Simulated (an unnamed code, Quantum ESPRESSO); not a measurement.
# 1T-NiSe2, 1 layer in an electric field, part 6 of 6

Wanted: polarisability and gap of 1T-NiSe2, 1 layer against a perpendicular field.

Quantum ESPRESSO 7.5; plane-wave DFT, PBE, GBRV ultrasoft pseudopotentials; geometry and cross-check by the unnamed code with PAW datasets.

So far. Step 14 (Valence density): The density integrates to 30.000 electrons, as the 30 of the input ask. Step 19 (The same in the unnamed code: field 0.1 V/Å): At 0.1 V/Å the unnamed code's dipole is 0.0294 e Å against 0.0294 from pw.x.

## Step 22: SCF with pw.x, with ecutwfc = 20, ecutrho = 100 and K_POINTS = [4, 4, 1]

A sensitivity test on the input.

Level of this step: plane-wave DFT, PBE, GBRV ultrasoft pseudopotentials (Quantum ESPRESSO 7.5).

f1.w0.in

```
&control
  prefix = 'f1.w0'
  outdir = './out'
  pseudo_dir = './pseudo'
  calculation = 'scf'
  tprnfor = .true.
  tefield = .true.
  dipfield = .true.
/
&system
  ibrav = 0
  nat = 3
  ntyp = 2
  ecutwfc = 20
  ecutrho = 100
  occupations = 'smearing'
  smearing = 'fd'
  degauss = 0.004
  edir = 3
  emaxpos = 0.97
  eopreg = 0.04
  eamp = 0.00194469
/
&electrons
  conv_thr = 1e-09
  mixing_beta = 0.4
  electron_maxstep = 120
  mixing_mode = 'plain'
/
ATOMIC_SPECIES
  Se  78.9710  se_pbe_v1.uspp.F.UPF
  Ni  58.6934  ni_pbe_v1.4.uspp.F.UPF
CELL_PARAMETERS angstrom
  3.53627978156853 -0.00000000000000 -0.00000000000000
  -1.76813989078426 3.06250812572763 -0.00000000000000
  -0.00000000000000 -0.00000000000000 19.24148403220000
ATOMIC_POSITIONS crystal
  Se  0.666666666667 0.333333333333 0.435450465809
  Ni  0.000000000000 0.000000000000 0.500000007526
  Se  0.333333333333 0.666666666667 0.564549526666
K_POINTS automatic
  4 4 1 0 0 0
```

Command:

```console
> OMP_NUM_THREADS=1 mpirun -n 4 pw.x -nk 1 -in f1.w0.in > f1.w0.out
```

The log of the run:

```text
[banner, memory and clock lines left out]
Program PWSCF v.7.5 starts
[citation notice left out]

[...]
bravais-lattice index     =            0
     lattice parameter (alat)  =       6.6826  a.u.
     unit-cell volume          =    1406.2387 (a.u.)^3
     number of atoms/cell      =            3
     number of atomic types    =            2
     number of electrons       =        30.00
     number of Kohn-Sham states=           19
     kinetic-energy cutoff     =      20.0000  Ry
     charge density cutoff     =     100.0000  Ry
     scf convergence threshold =      1.0E-09
     mixing beta               =       0.4000
     number of iterations used =            8  plain     mixing
     Exchange-correlation=  SLA  PW   PBX  PBC
                           (   1   4   3   4   0   0   0)

[...]
PseudoPot. # 1 for Se read from file:
     ./pseudo/se_pbe_v1.uspp.F.UPF
     Pseudo is Ultrasoft + core correction, Zval =  6.0
     Generated by new atomic code, or converted to UPF format
     Using radial grid of  877 points,  6 beta functions with:
                l(1) =   0
                l(2) =   0
                l(3) =   1
                l(4) =   1
                l(5) =   2
                l(6) =   2
     Q(r) pseudized with  8 coefficients,  rinner =    1.300   1.300   1.300
                                                       1.300   1.300

     PseudoPot. # 2 for Ni read from file:
     ./pseudo/ni_pbe_v1.4.uspp.F.UPF
     Pseudo is Ultrasoft + core correction, Zval = 18.0
     Generated by new atomic code, or converted to UPF format
     Using radial grid of  865 points,  6 beta functions with:
                l(1) =   0
                l(2) =   0
                l(3) =   1
                l(4) =   1
                l(5) =   2
                l(6) =   2
     Q(r) pseudized with 10 coefficients,  rinner =    0.980   0.980   0.980
                                                       0.980   0.980

     atomic species   valence    mass     pseudopotential
     Se                6.00    78.97100     Se( 1.00)
     Ni               18.00    58.69340     Ni( 1.00)

     No symmetry found

[...]
number of k points=    10  Fermi-Dirac smearing, width (Ry)=  0.0040
[...]
Dense  grid:    23851 G-vectors     FFT dimensions: (  24,  24, 120)

     Smooth grid:    17119 G-vectors     FFT dimensions: (  20,  20, 108)

     Check: negative core charge=   -0.000197

     Initial potential from superposition of free atoms

     starting charge      27.9999, renormalised to      30.0000

     negative rho (up, down):  2.344E-01 0.000E+00

     Adding external electric field

     Computed dipole along edir(3) :
        Dipole               -0.0008 Ry au,         -0.0020 Debye
        Dipole field         -0.0000 Ry au,

        E field amplitude [Ha a.u.]:  1.9447E-03
        Potential amp.        0.1362 Ry
        Total length         34.9067 bohr

     Starting wfcs are   21 randomized atomic wfcs

     Self-consistent Calculation

     iteration #  1     ecut=    20.00 Ry     beta= 0.40
     Davidson diagonalization with overlap
     ethr =  1.00E-02,  avg # of iterations = 10.6

     negative rho (up, down):  6.018E-03 0.000E+00

     Adding external electric field

     Computed dipole along edir(3) :
        Dipole                5.2063 Ry au,         13.2330 Debye
        Dipole field          0.0465 Ry au,

        E field amplitude [Ha a.u.]:  1.9447E-03
        Potential amp.       -3.1122 Ry
        Total length         34.9067 bohr

     total energy              =    -389.67733917 Ry
     estimated scf accuracy    <      74.10241057 Ry

     iteration #  2     ecut=    20.00 Ry     beta= 0.40
[...]
negative rho (up, down):  2.060E-02 0.000E+00

[...]
Dipole                2.7892 Ry au,          7.0893 Debye
[...]
E field amplitude [Ha a.u.]:  1.9447E-03
[...]
total energy              =    -428.79281177 Ry
     estimated scf accuracy    <      45.37008269 Ry

     iteration #  3     ecut=    20.00 Ry     beta= 0.40
[...]
negative rho (up, down):  3.880E-02 0.000E+00

[...]
Dipole                2.7910 Ry au,          7.0941 Debye
[...]
E field amplitude [Ha a.u.]:  1.9447E-03
[...]
total energy              =    -427.62776956 Ry
     estimated scf accuracy    <      13.68327484 Ry

     iteration #  4     ecut=    20.00 Ry     beta= 0.40
[...]
negative rho (up, down):  5.744E-02 0.000E+00

[...]
Dipole                1.4370 Ry au,          3.6525 Debye
[...]
E field amplitude [Ha a.u.]:  1.9447E-03
[...]
total energy              =    -426.71256532 Ry
     estimated scf accuracy    <       7.14644195 Ry

     iteration #  5     ecut=    20.00 Ry     beta= 0.40
[...]
negative rho (up, down):  6.041E-02 0.000E+00

[...]
Dipole                1.4561 Ry au,          3.7011 Debye
[...]
E field amplitude [Ha a.u.]:  1.9447E-03
[...]
total energy              =    -427.36564224 Ry
     estimated scf accuracy    <       1.40950408 Ry

     iteration #  6     ecut=    20.00 Ry     beta= 0.40
[...]
negative rho (up, down):  1.294E-01 0.000E+00

[...]
Dipole                1.0463 Ry au,          2.6595 Debye
[...]
E field amplitude [Ha a.u.]:  1.9447E-03
[...]
total energy              =    -426.84406400 Ry
     estimated scf accuracy    <       1.15051200 Ry

[...]
iteration # 21     ecut=    20.00 Ry     beta= 0.40
[...]
negative rho (up, down):  2.325E-01 0.000E+00

[...]
Dipole                0.0603 Ry au,          0.1534 Debye
[...]
E field amplitude [Ha a.u.]:  1.9447E-03
[...]
total energy              =    -426.86760856 Ry
     estimated scf accuracy    <       0.00000002 Ry

     iteration # 22     ecut=    20.00 Ry     beta= 0.40
[...]
negative rho (up, down):  2.325E-01 0.000E+00

[...]
Dipole                0.0603 Ry au,          0.1534 Debye
[...]
E field amplitude [Ha a.u.]:  1.9447E-03
[...]
total energy              =    -426.86760882 Ry
     estimated scf accuracy    <       0.00000004 Ry

     iteration # 23     ecut=    20.00 Ry     beta= 0.40
[...]
negative rho (up, down):  2.325E-01 0.000E+00

[...]
Dipole                0.0603 Ry au,          0.1534 Debye
[...]
E field amplitude [Ha a.u.]:  1.9447E-03
[...]
total energy              =    -426.86760896 Ry
     estimated scf accuracy    <       0.00000001 Ry

     iteration # 24     ecut=    20.00 Ry     beta= 0.40
[...]
negative rho (up, down):  2.325E-01 0.000E+00

[...]
Dipole                0.0603 Ry au,          0.1534 Debye
[...]
E field amplitude [Ha a.u.]:  1.9447E-03
[...]
End of self-consistent calculation

          k = 0.0000 0.0000 0.0000 (  2139 PWs)   bands (ev):

  -111.6426 -70.3554 -70.3554 -70.1689 -16.2815 -14.3850  -6.5540  -5.7169
    -5.7169  -4.1858  -4.1858  -3.5060  -2.4781  -1.4705  -1.4705  -0.2589
    -0.2589   0.9642   1.7040

          k = 0.0000 0.2887 0.0000 (  2102 PWs)   bands (ev):

  -111.5657 -70.1679 -70.1525 -70.0231 -15.6371 -14.1557  -6.2513  -5.9603
    -5.2607  -4.9744  -4.2186  -3.6966  -2.9424  -2.3579  -2.2115  -1.4269
    -0.2160   1.9544   2.5934

[...]
the Fermi energy is    -1.5278 ev

!    total energy              =    -426.86760917 Ry
     estimated scf accuracy    <          5.0E-11 Ry
     smearing contrib. (-TS)   =      -0.00281151 Ry
     internal energy E=F+TS    =    -426.86479766 Ry

     The total energy is F=E-TS. E is the sum of the following terms:
     one-electron contribution =   -1506.38583156 Ry
     hartree contribution      =     752.34103245 Ry
     xc contribution           =     -93.97825579 Ry
     ewald contribution        =     421.15845938 Ry
     electric field correction =      -0.00020214 Ry

     convergence has been achieved in  24 iterations

     negative rho (up, down):  2.325E-01 0.000E+00

     Forces acting on atoms (cartesian axes, Ry/au):

     atom    1 type  1   force =     0.00000007    0.00000004    0.00096281
     atom    2 type  2   force =    -0.00000014   -0.00000007    0.00015588
     atom    3 type  1   force =     0.00000007    0.00000003   -0.00111869

     Total force =     0.001484     Total SCF correction =     0.000020

[...]
```

The changed values were drawn from a wide range, not chosen for quality; the comparison shows what they did here together.

Its levels count from the Fermi level, those of the unchanged run from the valence top, so they are not set side by side.

## Step 23: Worked from the printed numbers

α = Δp/E = (0.02940 − (0.00000)) e Å / 0.1 V/Å = 0.2940 e Å²/V; times e/(4πε₀) = 14.40 V Å this is 4.233 Å³. With A = 10.830 Å², 4πα/A = 4.912 Å.

## Step 24: What came out

| Item | Value |
| --- | --- |
| polarisability along the normal, a cell | 4.23 Å³ |
| sheet polarisability 4πα/A | 4.91 Å |
| dipole without a field | 0 e·Å |
| Kohn-Sham ionisation potential, upper face | 5.03 eV |
| gap along the path at 0 V/Å | 0.17 eV |
| gap along the path at 0.2 V/Å | 0.17 eV |
| gap along the path at -0.2 V/Å | 0.17 eV |

The sheet answers a field with a polarisability of 4.23 Å³ a cell, or 4πα/A = 4.91 Å (PBE, GBRV ultrasoft). In pw.x the dipole follows the field linearly over the range tried. A perfect conductor 4.91 Å thick would screen alike; the outer atoms lie 2.48 Å apart. At 0.1 V/Å the sheet takes 0.491 eV off the potential drop. At 0.2 V/Å the gap along the path is unchanged within 0.01 eV. Quantum ESPRESSO and the unnamed code give 4.234 and 4.232 Å³ for the polarisability (pw.x from 0 and 0.1 V/Å, the unnamed code from ±0.1 V/Å), which agree. The ions stay at their zero-field places, so this is the electrons' response alone. Semilocal gaps are too small, and in strong fields empty levels can belong to the vacuum. Spin-orbit coupling is left out; depending on the atoms that carry the levels of interest, it can split and shift them by tens to hundreds of meV. The runs have no spin polarisation, although Ni can carry a moment.

[Logs are printed without paths, hosts, clocks, repeated set-up lines and the standing remarks that a program may print on its own settings, such as how far it seeks lower states.]

[Hosts, paths, dates, database ids (printed as entryN), source tags and the programs' standing remarks are cut or masked in the printed files.]

[Maps of the electrostatic potential energy from the unnamed code leave out the sawtooth potential of an applied field or a dipole correction, so their vacuum need not be flat; planar profiles and work functions include it.]
